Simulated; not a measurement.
Computed results, one entry a study. Some values are withheld and marked by numbers in brackets.

H-SiC-H chair bilayer (AB) in a perpendicular field. The cell holds 8 atoms: 4 H, 2 C and 2 Si. Cell: a = 3.093 Å, b = 3.093 Å, c = 25.907 Å, α = 90.0°, β = 90.0°, γ = 120.0°. Regions: layer 1: H-SiC-H chair, 4 atoms (2 H, 1 C and 1 Si); layer 2: H-SiC-H chair, 4 atoms (2 H, 1 C and 1 Si). Vacuum lies along c. The calculation used plane-wave DFT, PBEsol-D3(BJ), built-in PAW (and 10 further levels or steps), with cutoff 420 eV, 18×18×1 k-mesh, smearing width 0.05 eV, 2 layers, stack H-SiC-H chair bilayer (AB) in one of its runs. The gap without field is 2.18 eV, the ionisation energy, upper face is 6.24 eV and the electron affinity, upper face is 4.07 eV. The step between the vacuum levels is [1], the equivalent conductor thickness, atoms held is 6.77 Å and the equivalent conductor thickness, atoms relaxed is 7.00 Å. The equivalent conductor thickness, LDA is 6.82 Å. The equivalent conductor thickness, PBE is 6.72 Å, the equivalent conductor thickness, r2SCAN is 6.62 Å and the equivalent conductor thickness, HSE06 is 6.57 Å. It took 19 runs, 6.4 min in all on 4 threads of Arm Neoverse V1, shared host (the runs of this entry). The program's warnings: xc potential rough in thin density. Across the functionals the thickness runs from 6.57 to 6.82 Å; those runs use a coarser k-mesh, so they are to be compared with each other. Semilocal functionals give gaps that are too small, and excitons are not included.

Fill in the bracketed values.

[1] step between the vacuum levels (H-SiC-H chair bilayer, AB): 3.43 eV. The two faces differ: the vacuum level above lies 3.43 eV higher than the one below.

[Hosts, paths, dates, database ids (printed as entryN), source tags and the programs' standing remarks are cut or masked in the printed files.]

[Maps of the electrostatic potential energy from the program leave out the sawtooth potential of an applied field or a dipole correction, so their vacuum need not be flat; planar profiles and work functions include it.]
